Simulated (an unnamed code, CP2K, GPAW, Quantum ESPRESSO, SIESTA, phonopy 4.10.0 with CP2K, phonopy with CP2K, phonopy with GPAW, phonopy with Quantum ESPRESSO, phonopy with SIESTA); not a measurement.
# Na3TeI (Pm-3m): modes at Γ in several programs, part 3 of 3

Aim: the zone-centre modes of Na3TeI (Pm-3m) from the forces on displaced atoms, in more than one program.

Quantum ESPRESSO 7.5; DFT PBEsol, plane waves, GBRV ultrasoft pseudopotentials (first level; the others are named where they enter).

So far, highest optical zone-centre mode (no LO-TO term) (cm⁻¹): step 5 (from forces to phonons, Quantum ESPRESSO PBEsol (own cell)) 259; step 7 (from forces to phonons, GPAW LDA) 249; step 10 (force constants by phonopy, SIESTA PBEsol DZP) 265.

The structure was built from a prototype and need not be the compound's stable phase.

### 13. Force constants by phonopy, CP2K GFN1-xTB

Level of this step: GFN1-xTB tight binding, periodic (phonopy 4.10.0 with CP2K).

The input, phonons.py:

```python
import numpy as np
import phonopy

ph = phonopy.load('phonopy_disp.yaml', produce_fc=False, is_nac=False)
f = np.load('forces.npy')
ph.forces = f - f.mean(axis=1, keepdims=True)
ph.produce_force_constants()
ph.symmetrize_force_constants()
ph.run_qpoints([[0, 0, 0]])
print('THz', np.round(ph.qpoints.frequencies[0], 3))
ph.set_irreps([0, 0, 0], degeneracy_tolerance=0.05)
ph.show_irreps()
```

The run is started by

```bash
python phonons.py
```

The program printed:

```text
THz [-1.851 -1.851 -1.851 -1.844 -1.844 -1.844 -0.     0.     0.     2.134
  2.134  2.134  8.276  8.276  8.276]

-------------------------------
  Irreducible representations
-------------------------------
q-point: [0. 0. 0.]
Point group: m-3m
Point group at q-point: m-3m

Original rotation matrices:

     1         2         3         4         5         6
 --------  --------  --------  --------  --------  --------
  1  0  0  -1  0  0   0 -1  0   0  1  0  -1  0  0   1  0  0
  0  1  0   0 -1  0   1  0  0  -1  0  0   0 -1  0   0  1  0
  0  0  1   0  0 -1   0  0  1   0  0 -1   0  0  1   0  0 -1

     7         8         9        10        11        12
 --------  --------  --------  --------  --------  --------
[...]
13        14        15        16        17        18
 --------  --------  --------  --------  --------  --------
[...]
37        38        39        40        41        42
[...]
43        44        45        46        47        48
[...]
Transformation matrix:

 1.000  0.000  0.000
 0.000  1.000  0.000
[...]
C2        sgd       C3        S6        C4        S4
[...]
C3        S6        C2        sgd       C3        S6
[...]
C4        S4        C3        S6        C4        S4
[...]
C3        S6        C2        sgd       C3        S6
 --------  --------  --------  --------  --------  --------
[...]
C2        sgd       C3        S6        C4        S4
 --------  --------  --------  --------  --------  --------
[...]
0  0 -1   0  0  1   0  0 -1   0  0  1   0  0 -1   0  0  1
  0 -1  0   0  1  0  -1  0  0   1  0  0   0  1  0   0 -1  0

Character table:

  1 (  -1.851): Not found. Try adjusting tolerance value in IRREPS.
    ( 6,   0.0) ( 6, 180.0) ( 0,   0.0) ( 0,   0.0) ( 2, 180.0) ( 2,   0.0)
    ( 0,   0.0) ( 0,   0.0) ( 2, 180.0) ( 2,   0.0) ( 0,   0.0) ( 0,   0.0)
    ( 2, 180.0) ( 2,   0.0) ( 0,   0.0) ( 0,   0.0) ( 0,   0.0) ( 0,   0.0)
[...]
7 (  -0.000): T1u
[...]
10 (   2.134): T1u
[...]
13 (   8.276): T1u
[...]
( 0,   0.0) ( 0,   0.0) ( 1, 180.0) ( 1,   0.0) ( 0,   0.0) ( 0,   0.0)
    ( 1, 180.0) ( 1,   0.0) ( 0,   0.0) ( 0,   0.0) ( 1,   0.0) ( 1, 180.0)
```

Numbers from this step:

```yaml
highest_optical_zone_centre_mode_no_lo_to_term: 276.1 cm⁻¹
lowest_optical_zone_centre_mode: -61.76 cm⁻¹
```

No LO-TO term; unit eigenvectors of the mass-weighted matrix. Modes at Γ, with each element's share of the kinetic energy (negative means imaginary):

```
mode  frequency (cm⁻¹)  I %  Te %  Na %
   1             -61.8   41     2    56
   2             -61.8   41     2    56
   3             -61.8   41     2    56
   4             -61.5    0     0   100
   5             -61.5    0     0   100
   6             -61.5    0     0   100
   7               0.0   39    39    21
   8               0.0   39    39    21
   9               0.0   39    39    21
  10              71.2   20    44    37
  11              71.2   20    44    37
  12              71.2   20    44    37
  13             276.1    0    14    86
  14             276.1    0    14    86
  15             276.1    0    14    86
```

The highest optical mode goes from 259 cm⁻¹ in the first level to 276 cm⁻¹ in the same cell, which was relaxed with PBEsol and not with GFN1-xTB.

### 14. Side by side: Quantum ESPRESSO PBEsol GBRV ultrasoft 45 (own cell) and CP2K GFN1-xTB

Modes are paired by rank here, not by symmetry.

Worked out from the results:

| Property | Result |
| --- | --- |
| root-mean-square difference | 13.9 cm⁻¹ |
| largest difference | 21.57 cm⁻¹ |

Mode numbers are those of the first run; the acoustic modes at Γ are left out. Frequencies side by side, by row:

```
q (reciprocal lattice)  mode  Quantum ESPRESSO PBEsol GBRV ultrasoft 45 (own cell) (cm⁻¹)  CP2K GFN1-xTB (cm⁻¹)
                 0 0 0     1                                                       -62.24                -61.76
                 0 0 0     2                                                       -62.24                -61.76
                 0 0 0     3                                                       -62.24                -61.76
                 0 0 0     4                                                       -56.49                -61.52
                 0 0 0     5                                                       -56.49                -61.52
                 0 0 0     6                                                       -56.49                -61.52
                 0 0 0    10                                                        49.62                 71.19
                 0 0 0    11                                                        49.62                 71.19
                 0 0 0    12                                                        49.62                 71.19
                 0 0 0    13                                                        259.3                 276.1
                 0 0 0    14                                                        259.3                 276.1
                 0 0 0    15                                                        259.3                 276.1
```

The largest difference on the solved modes is 21.6 cm⁻¹, 8.3 % of the first level's highest frequency, between 50 and 71 cm⁻¹ as paired by rank.

### 15. All levels side by side

Results are set side by side.

Optical modes at the zone centre, no LO-TO term. Levels:

```
                                               level  volume (Å³/atom)  highest (cm⁻¹)  median (cm⁻¹)  lowest optical (cm⁻¹)  imaginary modes
Quantum ESPRESSO PBEsol GBRV ultrasoft 45 (own cell)             38.77           259.3           -3.4                  -62.2                6
                                        GPAW LDA 650             38.77             249           -0.9                  -63.3                6
                                   SIESTA PBEsol DZP             38.77           265.3             -7                  -65.5                6
                                       CP2K GFN1-xTB             38.77           276.1            4.8                  -61.8                6
```

The highest mode spans 249.0 to 276.1 cm⁻¹ over the rows.

### 16. What came out

```yaml
space_group_after_relaxation: Pm-3m
highest_and_lowest_optical_mode_quantum_espresso_pbesol_gbrv_ultrasoft_45_own_cell: 259 and -62 cm⁻¹
highest_and_lowest_optical_mode_gpaw_lda_650: 249 and -63 cm⁻¹
highest_and_lowest_optical_mode_siesta_pbesol_dzp: 265 and -66 cm⁻¹
highest_and_lowest_optical_mode_cp2k_gfn1_xtb: 276 and -62 cm⁻¹
highest_optical_zone_centre_mode_no_lo_to_term_first_level: 259.3 cm⁻¹
```

With Quantum ESPRESSO PBEsol the optical modes of Na3TeI at the zone centre run from 62i to 259 cm⁻¹, so the structure is a saddle point at this level. Without the LO-TO term the highest polar mode is the transverse one. In the first level's cell, GPAW LDA 650 misses Quantum ESPRESSO PBEsol GBRV ultrasoft 45 by 2.1 %, and CP2K GFN1-xTB, the farthest of those kept, misses it by 5.4 % of its highest frequency (root mean square). Of the further levels GPAW LDA 650 and SIESTA PBEsol DZP stand closest, 3.8 % apart by the same measure. Imaginary modes count as negative numbers here; near zero a small change of the force constants moves a frequency far, so these shares overstate differences in soft modes and another measure could rank the levels otherwise. Where modes are paired by rank, a crossing of modes can hide larger changes than these shares show. Run on this crystal but set aside and not shown: SIESTA PBEsol DZP (a grid too coarse for forces; it missed the first level by 314 % in the root mean square). Every level has imaginary modes at the zone centre, so this structure is a saddle point. No LO-TO term was added to the displaced-cell results, so polar modes near Γ lack their splitting. Fitted and semiempirical models are trusted only near the systems that they were fitted to. These are harmonic frequencies at zero temperature: anharmonic shifts and linewidths and thermal expansion are left out. Spin-orbit coupling is left out, which can matter for the heavy elements here. The unnamed code's run uses PAW files made for PBE under another functional. The structure is a hypothetical one, built on a prototype.

Measured cost (Na3TeI, 5 atoms, k-mesh 4×4×4), on 4 threads of Arm Neoverse V1, shared host:

| program | run | level | cutoff | basis | supercell | wall time |
| --- | --- | --- | --- | --- | --- | --- |
| unnamed code | SCF | PBEsol | 420 eV | – | – | 1.8 s |

[Host names and launcher messages were left out of these logs when they were recorded.]

[Logs are printed without paths, hosts, clocks, repeated set-up lines and the standing remarks that a program may print on its own settings, such as how far it seeks lower states.]

[Hosts, paths, dates, database ids (printed as entryN), source tags and the programs' standing remarks are cut or masked in the printed files.]
